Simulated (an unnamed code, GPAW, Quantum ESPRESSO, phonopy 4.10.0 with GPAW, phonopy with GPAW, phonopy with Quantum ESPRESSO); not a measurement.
# SiTe (F-43m): what a setting does to phonons from forces, part 2 of 2

Aim: how the phonons of SiTe (F-43m) from displaced cells move with one setting.

Quantum ESPRESSO 7.5; DFT PBE, plane waves, GBRV ultrasoft pseudopotentials (first level; the others are named where they enter).

So far, highest optical zone-centre mode (no LO-TO term) (cm⁻¹): step 5 (force constants by phonopy, Quantum ESPRESSO PBE (own cell)) 179; step 7 (from forces to phonons, cutoff 800 eV, PBE, phonopy 4.10.0 with GPAW) 177.

The structure was built from a prototype and need not be the compound's stable phase.

## 10. From forces to phonons, cutoff 200 eV

Level of this step: DFT PBE, scalar-relativistic, plane waves, GPAW PAW setups (phonopy 4.10.0 with GPAW).

phonons.py reads:

```python
import numpy as np
import phonopy

ph = phonopy.load('phonopy_disp.yaml', produce_fc=False, is_nac=False)
f = np.load('forces.npy')
ph.forces = f - f.mean(axis=1, keepdims=True)
ph.produce_force_constants()
ph.symmetrize_force_constants()
ph.run_qpoints([[0, 0, 0]])
print('THz', np.round(ph.qpoints.frequencies[0], 3))
ph.set_irreps([0, 0, 0], degeneracy_tolerance=0.05)
ph.show_irreps()
```

The run is started by

```sh
$ python phonons.py
```

The program printed:

```text
THz [-0.     0.     0.     5.341  5.341  5.341]

-------------------------------
  Irreducible representations
-------------------------------
q-point: [0. 0. 0.]
Point group: -43m
Point group at q-point: -43m

Original rotation matrices:

     1         2         3         4         5         6
 --------  --------  --------  --------  --------  --------
  1  0  0   0  1  0   0  0  1  -1 -1 -1  -1 -1 -1   1  0  0
  0  1  0   0  0  1  -1 -1 -1   1  0  0   0  0  1  -1 -1 -1
  0  0  1  -1 -1 -1   1  0  0   0  1  0   0  1  0   0  0  1

     7         8         9        10        11        12
 --------  --------  --------  --------  --------  --------
[...]
13        14        15        16        17        18
 --------  --------  --------  --------  --------  --------
[...]
19        20        21        22        23        24
[...]
Transformation matrix:

 0.000  0.500  0.500
-0.500 -0.500  0.000
 0.500 -0.000  0.500

Rotation matrices after transformation matrix:

     E        S4        C2        S4        C2        sgd
[...]
C2        sgd       C3        sgd       C3        S4
[...]
C3        sgd       C3        S4        C3        S4
 --------  --------  --------  --------  --------  --------
[...]
C3        sgd       C3        sgd       C3        S4
 --------  --------  --------  --------  --------  --------
[...]
0  0  1   0  0 -1   0  0 -1   0  0  1   0  0 -1   0  0  1
 -1  0  0   0 -1  0   1  0  0   0  1  0  -1  0  0   0 -1  0

Character table:

  1 (  -0.000): T2
    ( 3,   0.0) ( 1, 180.0) ( 1, 180.0) ( 1, 180.0) ( 1, 180.0) ( 1,   0.0)
    ( 1, 180.0) ( 1,   0.0) ( 0,   0.0) ( 1,   0.0) ( 0,   0.0) ( 1, 180.0)
    ( 0,   0.0) ( 1,   0.0) ( 0,   0.0) ( 1, 180.0) ( 0,   0.0) ( 1, 180.0)
[...]
4 (   5.341): T2
[...]
( 0,   0.0) ( 1,   0.0) ( 0,   0.0) ( 1, 180.0) ( 0,   0.0) ( 1, 180.0)
    ( 0,   0.0) ( 1,   0.0) ( 0,   0.0) ( 1,   0.0) ( 0,   0.0) ( 1, 180.0)
```

The highest optical mode goes from 179.3 cm⁻¹ in the first run to 178.2 cm⁻¹ in the same cell.

## 11. Side by side: Quantum ESPRESSO PBE GBRV ultrasoft 40 (own cell) and GPAW PBE 200

Modes are paired by rank here, not by symmetry.

Worked out from the results:

* root-mean-square difference: 1.15 cm⁻¹
* largest difference: 1.15 cm⁻¹

Mode numbers are those of the first run; the acoustic modes at Γ are left out. Frequencies side by side, by row:

```csv
q (reciprocal lattice),mode,Quantum ESPRESSO PBE GBRV ultrasoft 40 (own cell) (cm⁻¹),GPAW PBE 200 (cm⁻¹)
0 0 0,4,179.3,178.2
0 0 0,5,179.3,178.2
0 0 0,6,179.3,178.2
```

The largest difference on the solved modes is 1.15 cm⁻¹, 0.64 % of the first level's highest frequency.

## 12. Forces on displaced atoms, cutoff 300 eV

forces.py reads:

```python
import os
import numpy as np
from ase.io import read, write
from gpaw import GPAW, PW, FermiDirac
from glob import glob
from ase.parallel import parprint, world

def calculator(label):
    return GPAW(mode=PW(300), xc='PBE', kpts={'size': (12, 12, 12), 'gamma': True}, occupations=FermiDirac(0.1),
                convergence={'forces': 1e-4, 'density': 1e-7}, maxiter=200, txt=label + '.txt')

forces = []
for name in sorted(glob('POSCAR-*')):
    atoms = read(name, format='vasp')
    atoms.calc = calculator(name.replace('POSCAR', 'disp'))
    forces.append(atoms.get_forces())
    parprint(name, 'energy', round(atoms.get_potential_energy(), 6), 'eV  largest force', round(float(abs(forces[-1]).max()), 5), 'eV/A', flush=True)
if world.rank == 0:
    np.save('forces.npy', np.array(forces))
```

POSCAR reads:

```
Si Te
 1.0000000000000000
     0.0000000000000000    3.2767311000000001    3.2767311000000006
     3.2767310999999992    0.0000000000000000    3.2767311000000006
     3.2767310999999997    3.2767311000000006    0.0000000000000000
 Si  Te 
   1   1
Direct
  0.0000000000000000 -0.0000000000000000  0.0000000000000000
  0.7500000000000001  0.7499999999999998  0.7500000000000000
```

displace.py reads:

```python
import phonopy
from phonopy.interface.calculator import read_crystal_structure, write_supercells_with_displacements

cell, info = read_crystal_structure('POSCAR', interface_mode='vasp')
ph = phonopy.Phonopy(cell, supercell_matrix=[1, 1, 1], primitive_matrix='P')
ph.generate_displacements(distance=0.02)
write_supercells_with_displacements('vasp', ph.supercell, ph.supercells_with_displacements)
ph.save('phonopy_disp.yaml')
print(len(ph.supercells_with_displacements), 'displaced supercells of', len(ph.supercell), 'atoms')
```

The run is started by

```sh
$ python displace.py
$ mpirun -n 2 gpaw python forces.py
```

The program printed:

```text
POSCAR-001 energy -7.470306 eV  largest force 0.03751 eV/A
POSCAR-002 energy -7.470306 eV  largest force 0.03751 eV/A
```

The largest force component is 0.038 eV/Å.

## 13. Force constants by phonopy, cutoff 300 eV

phonons.py is that of step 10.

The run is started by

```sh
$ python phonons.py
```

The program printed:

```text
THz [-0.     0.     0.     5.307  5.307  5.307]

-------------------------------
  Irreducible representations
-------------------------------
q-point: [0. 0. 0.]
Point group: -43m
Point group at q-point: -43m

Original rotation matrices:

     1         2         3         4         5         6
 --------  --------  --------  --------  --------  --------
  1  0  0   0  1  0   0  0  1  -1 -1 -1  -1 -1 -1   1  0  0
  0  1  0   0  0  1  -1 -1 -1   1  0  0   0  0  1  -1 -1 -1
  0  0  1  -1 -1 -1   1  0  0   0  1  0   0  1  0   0  0  1

     7         8         9        10        11        12
 --------  --------  --------  --------  --------  --------
[...]
13        14        15        16        17        18
 --------  --------  --------  --------  --------  --------
[...]
19        20        21        22        23        24
[...]
Transformation matrix:

 0.000  0.500  0.500
-0.500 -0.500  0.000
 0.500 -0.000  0.500

Rotation matrices after transformation matrix:

     E        S4        C2        S4        C2        sgd
[...]
C2        sgd       C3        sgd       C3        S4
[...]
C3        sgd       C3        S4        C3        S4
 --------  --------  --------  --------  --------  --------
[...]
C3        sgd       C3        sgd       C3        S4
 --------  --------  --------  --------  --------  --------
[...]
0  0  1   0  0 -1   0  0 -1   0  0  1   0  0 -1   0  0  1
 -1  0  0   0 -1  0   1  0  0   0  1  0  -1  0  0   0 -1  0

Character table:

  1 (  -0.000): T2
    ( 3,   0.0) ( 1, 180.0) ( 1, 180.0) ( 1, 180.0) ( 1, 180.0) ( 1,   0.0)
    ( 1, 180.0) ( 1,   0.0) ( 0,   0.0) ( 1,   0.0) ( 0,   0.0) ( 1, 180.0)
    ( 0,   0.0) ( 1,   0.0) ( 0,   0.0) ( 1, 180.0) ( 0,   0.0) ( 1, 180.0)
[...]
4 (   5.307): T2
[...]
( 0,   0.0) ( 1,   0.0) ( 0,   0.0) ( 1, 180.0) ( 0,   0.0) ( 1, 180.0)
    ( 0,   0.0) ( 1,   0.0) ( 0,   0.0) ( 1,   0.0) ( 0,   0.0) ( 1, 180.0)
```

The highest optical mode goes from 179.3 cm⁻¹ in the first run to 177.0 cm⁻¹ in the same cell.

## 14. The two compared: Quantum ESPRESSO PBE GBRV ultrasoft 40 (own cell) and GPAW PBE 300

Modes are paired by rank here, not by symmetry.

Worked out from the results:

```yaml
root_mean_square_difference: 2.28 cm⁻¹
largest_difference: 2.28 cm⁻¹
```

Mode numbers are those of the first run; the acoustic modes at Γ are left out. Frequencies side by side, by row:

```csv
q (reciprocal lattice),mode,Quantum ESPRESSO PBE GBRV ultrasoft 40 (own cell) (cm⁻¹),GPAW PBE 300 (cm⁻¹)
0 0 0,4,179.3,177
0 0 0,5,179.3,177
0 0 0,6,179.3,177
```

The largest difference on the solved modes is 2.3 cm⁻¹, 1.3 % of the first level's highest frequency.

## 15. Forces on displaced atoms, cutoff 400 eV

forces.py: that of step 12 with these lines changed.

```diff
@@ -8,3 +8,3 @@
 def calculator(label):
-    return GPAW(mode=PW(300), xc='PBE', kpts={'size': (12, 12, 12), 'gamma': True}, occupations=FermiDirac(0.1),
+    return GPAW(mode=PW(400), xc='PBE', kpts={'size': (12, 12, 12), 'gamma': True}, occupations=FermiDirac(0.1),
                 convergence={'forces': 1e-4, 'density': 1e-7}, maxiter=200, txt=label + '.txt')
```

POSCAR is that of step 12.

displace.py is that of step 12.

The run is started by

```sh
$ python displace.py
$ mpirun -n 2 gpaw python forces.py
```

The program printed:

```text
POSCAR-001 energy -7.498828 eV  largest force 0.03747 eV/A
POSCAR-002 energy -7.498828 eV  largest force 0.03747 eV/A
```

The largest force component is 0.037 eV/Å.

## 16. Force constants by phonopy, cutoff 400 eV

phonons.py is that of step 13.

The run is started by

```sh
$ python phonons.py
```

The program printed:

```text
THz [-0.    -0.     0.     5.304  5.304  5.304]

-------------------------------
  Irreducible representations
-------------------------------
q-point: [0. 0. 0.]
Point group: -43m
Point group at q-point: -43m

Original rotation matrices:

     1         2         3         4         5         6
 --------  --------  --------  --------  --------  --------
  1  0  0   0  1  0   0  0  1  -1 -1 -1  -1 -1 -1   1  0  0
  0  1  0   0  0  1  -1 -1 -1   1  0  0   0  0  1  -1 -1 -1
  0  0  1  -1 -1 -1   1  0  0   0  1  0   0  1  0   0  0  1

     7         8         9        10        11        12
 --------  --------  --------  --------  --------  --------
[...]
13        14        15        16        17        18
 --------  --------  --------  --------  --------  --------
[...]
19        20        21        22        23        24
[...]
Transformation matrix:

 0.000  0.500  0.500
-0.500 -0.500  0.000
 0.500 -0.000  0.500

Rotation matrices after transformation matrix:

     E        S4        C2        S4        C2        sgd
[...]
C2        sgd       C3        sgd       C3        S4
[...]
C3        sgd       C3        S4        C3        S4
 --------  --------  --------  --------  --------  --------
[...]
C3        sgd       C3        sgd       C3        S4
 --------  --------  --------  --------  --------  --------
[...]
0  0  1   0  0 -1   0  0 -1   0  0  1   0  0 -1   0  0  1
 -1  0  0   0 -1  0   1  0  0   0  1  0  -1  0  0   0 -1  0

Character table:

  1 (  -0.000): T2
    ( 3,   0.0) ( 1, 180.0) ( 1, 180.0) ( 1, 180.0) ( 1, 180.0) ( 1,   0.0)
    ( 1, 180.0) ( 1,   0.0) ( 0,   0.0) ( 1,   0.0) ( 0,   0.0) ( 1, 180.0)
    ( 0,   0.0) ( 1,   0.0) ( 0,   0.0) ( 1, 180.0) ( 0,   0.0) ( 1, 180.0)
[...]
4 (   5.304): T2
[...]
( 0,   0.0) ( 1,   0.0) ( 0,   0.0) ( 1, 180.0) ( 0,   0.0) ( 1, 180.0)
    ( 0,   0.0) ( 1,   0.0) ( 0,   0.0) ( 1,   0.0) ( 0,   0.0) ( 1, 180.0)
```

The highest optical mode goes from 179.3 cm⁻¹ in the first run to 176.9 cm⁻¹ in the same cell.

## 17. The two compared: Quantum ESPRESSO PBE GBRV ultrasoft 40 (own cell) and GPAW PBE 400

Modes are paired by rank here, not by symmetry.

Worked out from the results:

| Item | Value |
| --- | --- |
| root-mean-square difference | 2.37 cm⁻¹ |
| largest difference | 2.37 cm⁻¹ |

Mode numbers are those of the first run; the acoustic modes at Γ are left out. Frequencies side by side, by row:

```csv
q (reciprocal lattice),mode,Quantum ESPRESSO PBE GBRV ultrasoft 40 (own cell) (cm⁻¹),GPAW PBE 400 (cm⁻¹)
0 0 0,4,179.3,176.9
0 0 0,5,179.3,176.9
0 0 0,6,179.3,176.9
```

The largest difference on the solved modes is 2.4 cm⁻¹, 1.3 % of the first level's highest frequency.

## 18. Forces on displaced atoms, cutoff 550 eV

forces.py: that of step 15 with these lines changed.

```diff
@@ -8,3 +8,3 @@
 def calculator(label):
-    return GPAW(mode=PW(400), xc='PBE', kpts={'size': (12, 12, 12), 'gamma': True}, occupations=FermiDirac(0.1),
+    return GPAW(mode=PW(550), xc='PBE', kpts={'size': (12, 12, 12), 'gamma': True}, occupations=FermiDirac(0.1),
                 convergence={'forces': 1e-4, 'density': 1e-7}, maxiter=200, txt=label + '.txt')
```

POSCAR is that of step 15.

displace.py is that of step 15.

The run is started by

```sh
$ python displace.py
$ mpirun -n 2 gpaw python forces.py
```

The program printed:

```text
POSCAR-001 energy -7.509691 eV  largest force 0.03747 eV/A
POSCAR-002 energy -7.509691 eV  largest force 0.03747 eV/A
```

The largest force component is 0.037 eV/Å.

## 19. From forces to phonons, cutoff 550 eV

phonons.py is that of step 16.

The run is started by

```sh
$ python phonons.py
```

The program printed:

```text
THz [-0.     0.     0.     5.304  5.304  5.304]

-------------------------------
  Irreducible representations
-------------------------------
q-point: [0. 0. 0.]
Point group: -43m
Point group at q-point: -43m

Original rotation matrices:

     1         2         3         4         5         6
 --------  --------  --------  --------  --------  --------
  1  0  0   0  1  0   0  0  1  -1 -1 -1  -1 -1 -1   1  0  0
  0  1  0   0  0  1  -1 -1 -1   1  0  0   0  0  1  -1 -1 -1
  0  0  1  -1 -1 -1   1  0  0   0  1  0   0  1  0   0  0  1

     7         8         9        10        11        12
 --------  --------  --------  --------  --------  --------
[...]
13        14        15        16        17        18
 --------  --------  --------  --------  --------  --------
[...]
19        20        21        22        23        24
[...]
Transformation matrix:

 0.000  0.500  0.500
-0.500 -0.500  0.000
 0.500 -0.000  0.500

Rotation matrices after transformation matrix:

     E        S4        C2        S4        C2        sgd
[...]
C2        sgd       C3        sgd       C3        S4
[...]
C3        sgd       C3        S4        C3        S4
 --------  --------  --------  --------  --------  --------
[...]
C3        sgd       C3        sgd       C3        S4
 --------  --------  --------  --------  --------  --------
[...]
0  0  1   0  0 -1   0  0 -1   0  0  1   0  0 -1   0  0  1
 -1  0  0   0 -1  0   1  0  0   0  1  0  -1  0  0   0 -1  0

Character table:

  1 (  -0.000): T2
    ( 3,   0.0) ( 1, 180.0) ( 1, 180.0) ( 1, 180.0) ( 1, 180.0) ( 1,   0.0)
    ( 1, 180.0) ( 1,   0.0) ( 0,   0.0) ( 1,   0.0) ( 0,   0.0) ( 1, 180.0)
    ( 0,   0.0) ( 1,   0.0) ( 0,   0.0) ( 1, 180.0) ( 0,   0.0) ( 1, 180.0)
[...]
4 (   5.304): T2
[...]
( 0,   0.0) ( 1,   0.0) ( 0,   0.0) ( 1, 180.0) ( 0,   0.0) ( 1, 180.0)
    ( 0,   0.0) ( 1,   0.0) ( 0,   0.0) ( 1,   0.0) ( 0,   0.0) ( 1, 180.0)
```

The highest optical mode goes from 179.3 cm⁻¹ in the first run to 176.9 cm⁻¹ in the same cell.

## 20. The two compared: Quantum ESPRESSO PBE GBRV ultrasoft 40 (own cell) and GPAW PBE 550

Modes are paired by rank here, not by symmetry.

Mode numbers are those of the first run; the acoustic modes at Γ are left out. Frequencies side by side, by row:

```csv
q (reciprocal lattice),mode,Quantum ESPRESSO PBE GBRV ultrasoft 40 (own cell) (cm⁻¹),GPAW PBE 550 (cm⁻¹)
0 0 0,4,179.3,176.9
0 0 0,5,179.3,176.9
0 0 0,6,179.3,176.9
```

The largest difference on the solved modes is 2.4 cm⁻¹, 1.3 % of the first level's highest frequency.

## 21. All levels side by side

Results are set side by side.

Optical modes at the zone centre, no LO-TO term. Levels:

```csv
level,volume (Å³/atom),highest (cm⁻¹),median (cm⁻¹),lowest optical (cm⁻¹),imaginary modes
Quantum ESPRESSO PBE GBRV ultrasoft 40 (own cell),35.18,179.3,179.3,179.3,0
GPAW PBE 800,35.18,176.9,176.9,176.9,0
GPAW PBE 200,35.18,178.2,178.2,178.2,0
GPAW PBE 300,35.18,177,177,177,0
GPAW PBE 400,35.18,176.9,176.9,176.9,0
GPAW PBE 550,35.18,176.9,176.9,176.9,0
```

The highest mode spans 176.9 to 179.3 cm⁻¹ over the rows.

## 22. Outcome

```
space group after relaxation                                                       : F-43m
highest and lowest optical mode, Quantum ESPRESSO PBE GBRV ultrasoft 40 (own cell) : 179 and 179 cm⁻¹
highest and lowest optical mode, GPAW PBE 800                                      : 177 and 177 cm⁻¹
highest and lowest optical mode, GPAW PBE 200                                      : 178 and 178 cm⁻¹
highest and lowest optical mode, GPAW PBE 300                                      : 177 and 177 cm⁻¹
highest and lowest optical mode, GPAW PBE 400                                      : 177 and 177 cm⁻¹
highest and lowest optical mode, GPAW PBE 550                                      : 177 and 177 cm⁻¹
highest optical zone-centre mode (no LO-TO term) (first level)                     : 179.3 cm⁻¹
```

**Reading.** Beside GPAW PBE 800, GPAW PBE 200, GPAW PBE 300, GPAW PBE 400 and GPAW PBE 550 hold all modes within the tolerance of 2 cm⁻¹, so every setting tried is enough at that level. Against the plane-wave reference GPAW PBE 800 misses by 1.3 % of its highest frequency (root mean square), an offset that the series doesn't resolve (program, basis, potentials); GPAW PBE 200 comes nearer, at 0.64 %. With Quantum ESPRESSO PBE the optical modes of SiTe at the zone centre lie at 179 cm⁻¹, so it is stable at Γ. No row of the table has an imaginary mode at the zone centre; other wavevectors were not solved. All members share one cell. These are harmonic frequencies at zero temperature: anharmonic shifts and linewidths and thermal expansion are left out. Spin-orbit coupling is left out, which can matter for the heavy elements here. The functional closes or nearly closes the gap here, so the crystal was run with smearing as for a metal, whatever it is in nature. The structure is a hypothetical one, built on a prototype. The electrons are smeared by 0.1 eV in the forces, which acts like an electron temperature; in a metal or semimetal, modes can move by several per cent with it and with the k mesh.

[Host names and launcher messages were left out of these logs when they were recorded.]

[Logs are printed without paths, hosts, clocks, repeated set-up lines and the standing remarks that a program may print on its own settings, such as how far it seeks lower states.]

[Hosts, paths, dates, database ids (printed as entryN), source tags and the programs' standing remarks are cut or masked in the printed files.]
